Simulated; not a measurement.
# What went wrong? random alloy of the zinc-blende GaP-GaAs line, x = 0.125 (64 atoms)

Program: an electronic-structure code. The cell: 32 Ga, 28 P and 4 As.

input.yaml

```yaml
crystal:
  lattice:
    - [11.08, 0.0, 0.0]
    - [0.0, 11.08, 0.0]
    - [0.0, 0.0, 11.08]
  atoms:
    - { symbol: Ga, position: [0.00293, 0.9989, 0.99905] }
    - { symbol: P, position: [0.12306, 0.12656, 0.12085] }
    - { symbol: Ga, position: [0.00315, 0.24863, 0.25058] }
    - { symbol: P, position: [0.12455, 0.37764, 0.37128] }
    - { symbol: Ga, position: [0.24942, 0.99931, 0.25205] }
    - { symbol: P, position: [0.37301, 0.12469, 0.37342] }
    - { symbol: Ga, position: [0.25008, 0.25105, 0.99801] }
    - { symbol: P, position: [0.37707, 0.37663, 0.12591] }
    - { symbol: Ga, position: [0.00163, 0.99877, 0.49978] }
    - { symbol: P, position: [0.12331, 0.12452, 0.62596] }
    - { symbol: Ga, position: [0.99875, 0.24928, 0.74876] }
    - { symbol: P, position: [0.12347, 0.37379, 0.87498] }
    - { symbol: Ga, position: [0.24798, 0.00042, 0.753] }
    - { symbol: P, position: [0.37634, 0.12465, 0.8734] }
    - { symbol: Ga, position: [0.24865, 0.25305, 0.50009] }
    - { symbol: P, position: [0.37385, 0.37534, 0.62879] }
    - { symbol: Ga, position: [0.00022, 0.50111, 0.00054] }
    - { symbol: P, position: [0.12436, 0.62294, 0.12437] }
    [... 40 atom lines left out ...]
    - { symbol: Ga, position: [0.50008, 0.74959, 0.7524] }
    - { symbol: P, position: [0.87387, 0.12594, 0.87293] }
    - { symbol: Ga, position: [0.7477, 0.50057, 0.75091] }
    - { symbol: P, position: [0.87733, 0.6248, 0.87389] }
    - { symbol: Ga, position: [0.75102, 0.75043, 0.50051] }
    - { symbol: P, position: [0.87487, 0.87709, 0.62567] }
kpoints:
  mp_grid: { grid: [1, 1, 1] }
hamiltonian:
  xc: pbe
scf:
  occupations: { method: fermi_dirac, width: 0.05 }
  max_iter: 100
output:
  forces: true
```

Run with:

```sh
$ dft run input.yaml --threads 4 --pin off --max-ram 8192MiB --backend cpu --events-out ev --progress --plain --runs-dir out
```

The log of the run:

```text
Error: atoms 45 (P) and 59 (P) coincide: fractional positions [0.87387, 0.12594, 0.87293] and [0.87387, 0.12594, 0.87293] are 0.00e0 Å apart, within the symmetry tolerance 1e-5 (fractional) on every axis — remove the duplicate or separate the sites (indices count the expanded atom list at the failing check: [...]
```

Run time: 0.03 s. Hardware: 4 threads of Arm Neoverse V1, shared host; peak memory 0.033 GiB.

What is at fault here, and what would mend it?

Atoms that overlap: crystal.atoms[59].position = [0.87387, 0.12594, 0.87293].

The fix is to restore the position.

The program refused it before any cycle.

[Logs are printed without paths, hosts, clocks, repeated set-up lines and the standing remarks that a program may print on its own settings, such as how far it seeks lower states.]

[Hosts, paths, dates, database ids (printed as entryN), source tags and the programs' standing remarks are cut or masked in the printed files.]
